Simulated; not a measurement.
# Pt chain started as a dimerised line: period, moment and channels by functional, part 3 of 4

Aim: how far do the period, the moment and the conductance of the Pt chain started as a dimerised line depend on the functional, the datasets and spin-orbit coupling, and at what cost?

DFT PBE, plane waves, PAW; relaxation of a chain's period (the session's first sound run).

So far, conductance of the lead as this run defines it (G₀): step 3 (bands of the perfect wire, level PBE, cutoff 420 eV) 4.00; step 5 (r2SCAN, another cell, cutoff 500 eV) 4.00.

## (6) Relaxing the period

This step: DFT LDA, plane waves, PAW; relaxation of a chain's period.

The relaxation is repeated under another functional. LDA has no gradient terms and tends to overbind, so it marks the short end of the likely bond lengths.

Input file input.yaml:

```yaml
crystal:
  lattice:
    - [7.5, 0.0, 0.0]
    - [0.0, 7.5, 0.0]
    - [0.0, 0.0, 5.168]
  atoms:
    - { symbol: Pt, position: [0.5, 0.5, 0.0], spin: 0.6 }
    - { symbol: Pt, position: [0.5, 0.5, 0.45], spin: 0.6 }
magnetization:
  spin_polarized: true
kpoints:
  mp_grid: { grid: [1, 1, 16] }
scf:
  occupations: { method: fermi_dirac, width: 0.05 }
hamiltonian:
  xc: lda
relax:
  cell: { fix: [a, b, alpha, beta, gamma] }
  max_steps: 60
```

On the command line:

```console
dft run input.yaml --threads 4 --pin off --max-ram 8192MiB --backend cpu --events-out ev --progress --plain --runs-dir out
```

Numbers of over 12 decimals in the logs are rounded to 6 here.

What it wrote:

```text
[...]
Crystal: 2 atoms, lattice volume = 290.700 Å³
Basis set: ecut = 420 eV, 5729 PW (Γ)
Bands: 23, of which v1, the nominal top of the filled ones, is band 18 counted from 1 (17 counted from 0)
Symmetry: 16 space group operations
[...]
k-points: 9 of 16
[...]
Starting moments: Σ|m| = 1.2 μB on 2 of 2 sites
[...]
0.000000      -0.094691       0.000000
        0.000000       0.000000       0.004691
  P = ⅓ Tr σ = -0.0616 GPa (-0.616 kbar)
--- Relaxed structure (5 steps of the walk, 5 accepted, 1 SCFs on fresh bases) ---
[...]
cell:  # Å, volume = 259.0507 Å³
    - [7.5, 0.0, 0.0]
    - [0.0, 7.5, 0.0]
    - [0.0, 0.0, 4.605345]
  atoms:
    - { symbol: Pt, position: [0.5, 0.5, -0.025000] }
    - { symbol: Pt, position: [0.5, 0.5, 0.475000] }
[key lines of the parts left out:]
SCF converged after 7 iterations
Magnetization: 0.0000 μB (18.0000 up, 18.0000 down)
Free energy (F): -24483.273816 eV
Fermi energy:    -2.961978 eV
```

Run time: 11 s. Hardware: 4 threads of Arm Neoverse V2, shared host; peak memory 0.54 GiB; 37 s of CPU time.

Step by step:

```
step  energy less that of the first step (eV)  largest force component (eV/Å)  pressure (GPa)  volume (Å³)
   1                                   0.0000                          1.8823           -1.87       290.70
   2                                  -0.8203                          0.7170           -2.10       276.52
   3                                  -1.1765                          1.5325           -0.51       262.34
   4                                  -1.2309                          0.0038           -0.10       259.26
   5                                  -1.2309                          0.0001           -0.06       259.05
  6*                                  -1.2289                          0.0001           -0.06       259.05
```

Relaxation steps marked * repeat the geometry before them on a plane-wave basis chosen anew for their cell, so energy and pressure can jump there.

Forces are held to the 16 operations that the run works with; a distortion that breaks them can't arise in this run.

```
cell as run  before  after   change
      c (Å)   5.168  4.605  -10.9 %
```

The atoms that moved most (Å, along periodic axes as changes of fractional coordinates times the final cell, across vacuum about the mean position):

```
atom     dx     dy      dz  length
 Pt1  0.000  0.000  -0.115   0.115
 Pt2  0.000  0.000   0.115   0.115
```

The relaxed structure:

```xyz
2
Lattice="7.5000 0.0000 0.0000 0.0000 7.5000 0.0000 0.0000 0.0000 4.6053" Properties=species:S:1:pos:R:3
Pt    3.7500    3.7500   -0.1151
Pt    3.7500    3.7500    2.1875
```

The cell's length comes to 4.605 Å, -2.0 % against the first run, with no moment. The two atoms stand evenly on a line, so the true period is half of it.

## (7) Bands of the perfect wire, level LDA, cutoff 420 eV

This step: DFT LDA, plane waves, PAW; channels and complex bands of a perfect chain.

The channels are counted again under LDA, at the period that it gave.

Input file input.yaml:

```yaml
crystal:
  lattice:
    - [7.5, 0.0, 0.0]
    - [0.0, 7.5, 0.0]
    - [0.0, 0.0, 4.6053453158]
  atoms:
    - { symbol: Pt, position: [0.5, 0.5, 0.975000289] }
    - { symbol: Pt, position: [0.5, 0.5, 0.474999711] }
kpoints:
  mp_grid: { grid: [1, 1, 18] }
  band_path: { path: ["Γ", Z], npoints: 60 }
scf:
  occupations: { method: fermi_dirac, width: 0.05 }
hamiltonian:
  xc: lda
output:
  transmission:
    e_range: [-2, 2]
    de: 0.035
    kmesh: [1, 1]
    reduced_basis: true
    leads: [[0, 0]]
  dos: { projected: true, e_range: [-6, 4] }
```

What it wrote:

```text
[...]
Crystal: 2 atoms, lattice volume = 259.051 Å³
Basis set: ecut = 420 eV, 5111 PW (Γ)
Bands: 22, of which v1, the nominal top of the filled ones, is band 18 counted from 1 (17 counted from 0)
Symmetry: 32 space group operations
[...]
k-points: 10 of 18
[...]
k-point 9: bands = [... 14 lower, -4.1309, -4.1309, -4.1284, -4.1284, -3.6836, -3.6836, 3.3762, 3.3762]
--- Transmission ---
  basis      : 497 plane waves across, 6 finite elements along
  points     : 1, standing for a mesh of 1 x 1
[...]
crystal 0  : Pt2, at the sites [0, 0], period 4.6053 Å: whole cells are its period
[...]
filled         : 7.2 meV under the level at which it is neutral
    channels       : 4.000000e0 a spin
[...]
[key lines of the parts left out:]
SCF converged after 6 iterations
Free energy (F): -24483.276185 eV
Fermi energy:    -2.983402 eV
```

It took 10 s on 4 threads; peak memory 0.51 GiB.

Table of open channels of the lead, one spin by energy, zero at the Fermi level:

```
energy (eV)  open channels of the lead, one spin
     -2.000                                    4
     -1.790                                    4
     -1.615                                    6
     -1.405                                    6
     -1.195                                    6
     -0.985                                    6
     -0.810                                    6
     -0.600                                    6
     -0.390                                    4
     -0.215                                    4
     -0.005                                    4
      0.205                                    4
      0.415                                    3
      0.590                                    3
      0.800                                    3
      1.010                                    3
      1.185                                    1
      1.395                                    1
      1.605                                    1
      1.815                                    1
```

At the computed energy nearest the Fermi level there are 4 channels a spin, and the thermal average gives 4.00 G₀.

## (8) The relaxed wire

This step: DFT RPBE, plane waves, PAW; relaxation of a chain's period.

The relaxation is repeated under another functional. RPBE strengthens the exchange enhancement and tends to longer, weaker bonds than PBE.

Input file input.yaml:

```yaml
crystal:
  lattice:
    - [7.5, 0.0, 0.0]
    - [0.0, 7.5, 0.0]
    - [0.0, 0.0, 5.168]
  atoms:
    - { symbol: Pt, position: [0.5, 0.5, 0.0], spin: 0.6 }
    - { symbol: Pt, position: [0.5, 0.5, 0.45], spin: 0.6 }
magnetization:
  spin_polarized: true
kpoints:
  mp_grid: { grid: [1, 1, 16] }
scf:
  occupations: { method: fermi_dirac, width: 0.05 }
hamiltonian:
  xc: rpbe
relax:
  cell: { fix: [a, b, alpha, beta, gamma] }
  max_steps: 60
```

What it wrote:

```text
[...]
Crystal: 2 atoms, lattice volume = 290.700 Å³
Basis set: ecut = 420 eV, 5729 PW (Γ), exchange–correlation on 108×108×72 points (8 copies of the dense FFT grid, shifted against one another)
Bands: 23, of which v1, the nominal top of the filled ones, is band 18 counted from 1 (17 counted from 0)
Symmetry: 16 space group operations
[...]
0.000000      -0.113181       0.000000
        0.000000       0.000000       0.006511
  P = ⅓ Tr σ = -0.0733 GPa (-0.733 kbar)
--- Relaxed structure (5 steps of the walk, 5 accepted, 1 SCFs on fresh bases) ---
[...]
cell:  # Å, volume = 266.3165 Å³
    - [7.5, 0.0, 0.0]
    - [0.0, 7.5, 0.0]
    - [0.0, 0.0, 4.734516]
  atoms:
    - { symbol: Pt, position: [0.5, 0.5, -0.024999] }
    - { symbol: Pt, position: [0.5, 0.5, 0.474999] }
[key lines of the parts left out:]
SCF converged after 7 iterations
Magnetization: 0.0000 μB (18.0000 up, 18.0000 down)
Free energy (F): -25069.074873 eV
Fermi energy:    -2.738267 eV
```

Run time: 13 s. Hardware: 4 threads; peak memory 0.59 GiB; 45 s of CPU time.

Step by step:

```
step  energy less that of the first step (eV)  largest force component (eV/Å)  pressure (GPa)  volume (Å³)
   1                                   0.0000                          2.4460           -0.96       290.70
   2                                  -0.6607                          0.0950           -1.20       276.83
   3                                  -0.7145                          1.8388            0.59       262.62
   4                                  -0.7824                          0.0326           -0.09       266.44
   5                                  -0.7825                          0.0001           -0.07       266.32
  6*                                  -0.7791                          0.0001           -0.07       266.32
```

Relaxation steps marked * repeat the geometry before them on a plane-wave basis chosen anew for their cell, so energy and pressure can jump there.

The run keeps the 16 symmetry operations that it works with, so distortions that break them were not tested.

```
cell as run  before  after  change
      c (Å)   5.168  4.735  -8.4 %
```

The atoms that moved most (Å, along periodic axes as changes of fractional coordinates times the final cell, across vacuum about the mean position):

```
atom     dx     dy      dz  length
 Pt1  0.000  0.000  -0.118   0.118
 Pt2  0.000  0.000   0.118   0.118
```

Final coordinates:

```xyz
2
Lattice="7.5000 0.0000 0.0000 0.0000 7.5000 0.0000 0.0000 0.0000 4.7345" Properties=species:S:1:pos:R:3
Pt    3.7500    3.7500   -0.1184
Pt    3.7500    3.7500    2.2489
```

The cell's length comes to 4.735 Å, +0.7 % against the first run, with no moment. The two atoms stand evenly on a line, so the true period is half of it.

## (9) The perfect wire, level RPBE, cutoff 420 eV

This step: DFT RPBE, plane waves, PAW; channels and complex bands of a perfect chain.

The channels are counted again under RPBE, at the period that it gave.

Input file input.yaml:

```yaml
crystal:
  lattice:
    - [7.5, 0.0, 0.0]
    - [0.0, 7.5, 0.0]
    - [0.0, 0.0, 4.7345157835]
  atoms:
    - { symbol: Pt, position: [0.5, 0.5, 0.975000534] }
    - { symbol: Pt, position: [0.5, 0.5, 0.474999466] }
kpoints:
  mp_grid: { grid: [1, 1, 17] }
  band_path: { path: ["Γ", Z], npoints: 60 }
scf:
  occupations: { method: fermi_dirac, width: 0.05 }
hamiltonian:
  xc: rpbe
output:
  transmission:
    e_range: [-2, 2]
    de: 0.035
    kmesh: [1, 1]
    reduced_basis: true
    leads: [[0, 0]]
  dos: { projected: true, e_range: [-6, 4] }
```

What it wrote:

```text
[...]
Crystal: 2 atoms, lattice volume = 266.317 Å³
Basis set: ecut = 420 eV, 5207 PW (Γ)
Bands: 22, of which v1, the nominal top of the filled ones, is band 18 counted from 1 (17 counted from 0)
Symmetry: 32 space group operations
[...]
k-points: 9 of 17
[...]
k-point 8: bands = [... 14 lower, -3.8311, -3.8281, -3.7308, -3.7282, -3.4047, -3.1042, 3.3451, 3.3451]
--- Transmission ---
  basis      : 497 plane waves across, 6 finite elements along
  points     : 1, standing for a mesh of 1 x 1
[...]
crystal 0  : Pt2, at the sites [0, 0], period 4.7345 Å: whole cells are its period
[...]
filled         : 15.8 meV over the level at which it is neutral
    channels       : 4.000000e0 a spin
[...]
[key lines of the parts left out:]
SCF converged after 7 iterations
Free energy (F): -25069.074551 eV
Fermi energy:    -2.716379 eV
```

Run time: 11 s. Hardware: 4 threads; peak memory 0.52 GiB; 39 s of CPU time.

Table of open channels of the lead, one spin by energy, zero at the Fermi level:

```
energy (eV)  open channels of the lead, one spin
     -2.000                                    3
     -1.895                                    3
     -1.790                                    3
     -1.685                                    4
     -1.615                                    4
     -1.510                                    6
     -1.405                                    6
     -1.300                                    6
     -1.195                                    6
     -1.090                                    6
     -0.985                                    6
     -0.915                                    6
     -0.810                                    6
     -0.705                                    6
     -0.600                                    6
     -0.495                                    6
     -0.390                                    4
     -0.285                                    4
     -0.215                                    4
     -0.110                                    4
     -0.005                                    4
      0.100                                    4
      0.205                                    4
      0.310                                    3
      0.415                                    3
      0.485                                    3
      0.590                                    3
      0.695                                    3
      0.800                                    3
      0.905                                    1
      1.010                                    1
      1.115                                    1
      1.185                                    1
      1.290                                    1
      1.395                                    1
      1.500                                    1
      1.605                                    1
      1.710                                    1
      1.815                                    1
      1.885                                    1
```

At the computed energy nearest the Fermi level there are 4 channels a spin, and the thermal average gives 4.00 G₀.

## (10) Side by side

Times are for 4 threads of Arm Neoverse V2, shared host. Results by setting:

```
no.   level  conductance of the lead as this run defines it (G₀)  time  memory (GiB)
  1     PBE                                                4.000  11 s          0.52
  2  r2SCAN                                                4.000  14 s          0.92
  3     LDA                                                4.000  10 s          0.51
  4    RPBE                                                4.000  11 s          0.52
```

## (11) Relaxation of atoms and period, cutoff 750 eV

This step: DFT PBE, plane waves, PAW (JTH); relaxation of a chain's period.

The same functional on other atomic datasets tests how far the result hangs on the treatment of the cores. Against the first PBE run of this kind, the cutoff is 750 eV against 420.

Input file input.yaml:

```yaml
crystal:
  lattice:
    - [7.5, 0.0, 0.0]
    - [0.0, 7.5, 0.0]
    - [0.0, 0.0, 5.168]
  atoms:
    - { symbol: Pt, position: [0.5, 0.5, 0.0], spin: 0.6 }
    - { symbol: Pt, position: [0.5, 0.5, 0.45], spin: 0.6 }
magnetization:
  spin_polarized: true
kpoints:
  mp_grid: { grid: [1, 1, 16] }
scf:
  occupations: { method: fermi_dirac, width: 0.05 }
hamiltonian:
  xc: pbe
  pseudopotentials: { kind: paw, source: jth }
relax:
  cell: { fix: [a, b, alpha, beta, gamma] }
  max_steps: 60
```

What it wrote:

```text
[...]
0.000000      -0.102168       0.000000
        0.000000       0.000000      -0.003589
  P = ⅓ Tr σ = -0.0693 GPa (-0.693 kbar)
--- Relaxed structure (5 steps of the walk, 5 accepted, 1 SCFs on fresh bases) ---
[...]
cell:  # Å, volume = 266.3860 Å³
    - [7.5, 0.0, 0.0]
    - [0.0, 7.5, 0.0]
    - [0.0, 0.0, 4.735751]
  atoms:
    - { symbol: Pt, position: [0.5, 0.5, -0.024996] }
    - { symbol: Pt, position: [0.5, 0.5, 0.474996] }
[key lines of the parts left out:]
SCF converged after 6 iterations
Magnetization: -0.0000 μB (10.0000 up, 10.0000 down)
Free energy (F): -20329.424888 eV
Fermi energy:    -3.520304 eV
```

Elapsed: 24 s, on 4 threads; peak memory 0.88 GiB; 87 s of CPU time.

The cell's length comes to 4.736 Å, +0.7 % against the first run, with no moment. The two atoms stand evenly on a line, so the true period is half of it.

## (12) The relaxed wire

This step: DFT PBE, plane waves, PAW; relaxation of a chain's period.

No moment formed, so a run without spin should agree; this checks it and saves time.

input.yaml, the sections that differ from step 11:

```yaml
crystal:
  lattice:
    - [7.5, 0.0, 0.0]
    - [0.0, 7.5, 0.0]
    - [0.0, 0.0, 5.168]
  atoms:
    - { symbol: Pt, position: [0.5, 0.5, 0.0] }
    - { symbol: Pt, position: [0.5, 0.5, 0.45] }
hamiltonian:
  xc: pbe
# kpoints, scf, relax: as in step 11
# magnetization: removed
```

What it wrote:

```text
[...]
Crystal: 2 atoms, lattice volume = 290.700 Å³
Basis set: ecut = 420 eV, 5729 PW (Γ), exchange–correlation on 108×108×72 points (8 copies of the dense FFT grid, shifted against one another)
Bands: 22, of which v1, the nominal top of the filled ones, is band 18 counted from 1 (17 counted from 0)
Symmetry: 16 space group operations
[...]
k-points: 9 of 16
[...]
-0.102380       0.000000       0.000000
        0.000000      -0.102380       0.000000
        0.000000       0.000000       0.003118
  P = ⅓ Tr σ = -0.0672 GPa (-0.672 kbar)
--- Relaxed structure (5 steps of the walk, 5 accepted, 1 SCFs on fresh bases) ---
[...]
cell:  # Å, volume = 264.4537 Å³
    - [7.5, 0.0, 0.0]
    - [0.0, 7.5, 0.0]
    - [0.0, 0.0, 4.701399]
  atoms:
    - { symbol: Pt, position: [0.5, 0.5, -0.025000] }
    - { symbol: Pt, position: [0.5, 0.5, 0.475000] }
[key lines of the parts left out:]
SCF converged after 7 iterations
Free energy (F): -25040.841339 eV
Fermi energy:    -2.796612 eV
```

It took 4.9 s on 4 threads; peak memory 0.52 GiB; 14 s of CPU time.

The cell's length comes to 4.701 Å, +0.0 % against the first run, with spin left out. The two atoms stand evenly on a line, so the true period is half of it.

## (13) Side by side

Times are for 4 threads of Arm Neoverse V2, shared host. The runs compared:

```
no.           level  cell length along the wire (Å)   time  memory (GiB)
  1             PBE                           4.701   13 s          0.59
  2          r2SCAN                           4.648   61 s           1.2
  3             LDA                           4.605   11 s          0.54
  4            RPBE                           4.735   13 s          0.59
  5  PBE, JTH files                           4.736   24 s          0.88
  6    PBE, no spin                           4.701  4.9 s          0.52
```

(Part 3 of 4 ends here.)

[Logs are printed without paths, hosts, clocks, repeated set-up lines and the standing remarks that a program may print on its own settings, such as how far it seeks lower states.]

[Hosts, paths, dates, database ids (printed as entryN), source tags and the programs' standing remarks are cut or masked in the printed files.]
